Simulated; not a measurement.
# Calculated records

**Localised basis functions on generalised stacking fault on (110) of a LiCl-LiBr solid solution (56 atoms)**

The cell holds 56 atoms: 28 Li, 10 Br and 18 Cl. Its edges and angles: a = 7.448 Å, b = 5.266 Å, c = 26.357 Å, α = 90.0°, β = 85.3°, γ = 90.0°. It derives from LiCl and LiBr. rock-salt LiCl (a = 5.2663 A), cell with z along [110], 2 x 1 x 7 periods; the third cell vector is tilted by 0.583 of 1/2[1-10] and lengthened by 0.2 A, so the cell holds one fault; displaced by a Gaussian of 0.01 A; 10 of 28 Cl sites given to Br at random (lattice constant by Vegard's rule between LiCl and LiBr). The structure's axis is c.

| Property | Result |
| --- | --- |
| method | Kohn-Sham DFT, PBE, PAW (set soft_2), plane waves (and 3 further levels or steps) |
| program | unnamed code |
| settings of one run | cutoff 420 eV, 2×3×1 k-mesh, Fermi-Dirac occupations, smearing width 0.05 eV, threads 4, repeats 1×1×1 |
| cost | 10 runs, 19 min in all on 4 threads of Arm Neoverse V2, shared host (the runs of this entry) |
| notes | The geometry was built by rule, was displaced at random and isn’t relaxed at this level: its force components are 0.45 eV/Å r.m.s. The host structure and its lattice constant were typed by rule, without a check against the phase diagram. |
| free energy per atom | -948.0022 eV/atom |
| density | 2.63 g/cm³ |
| pressure | 1.318 GPa |
| r.m.s. force component | 0.4546 eV/Å |
| spacing of highest filled and lowest empty level | 5.346 eV |
| wall time of the 10 DFT runs | 19 min |

Against plane waves at 420 eV, the forces differ by 0.13 meV/Å (0.028 %) with support functions medium, and by 0.045 meV/Å in the closest run (support functions high). At 56 atoms the fastest of the runs at a preset level, support functions low, takes roughly 1.4 times the time of plane waves (whose run also made extra analyses, so the like-for-like ratio is larger), in 15 SCF cycles against 7.

[Hosts, paths, dates, database ids (printed as entryN), source tags and the programs' standing remarks are cut or masked in the printed files.]
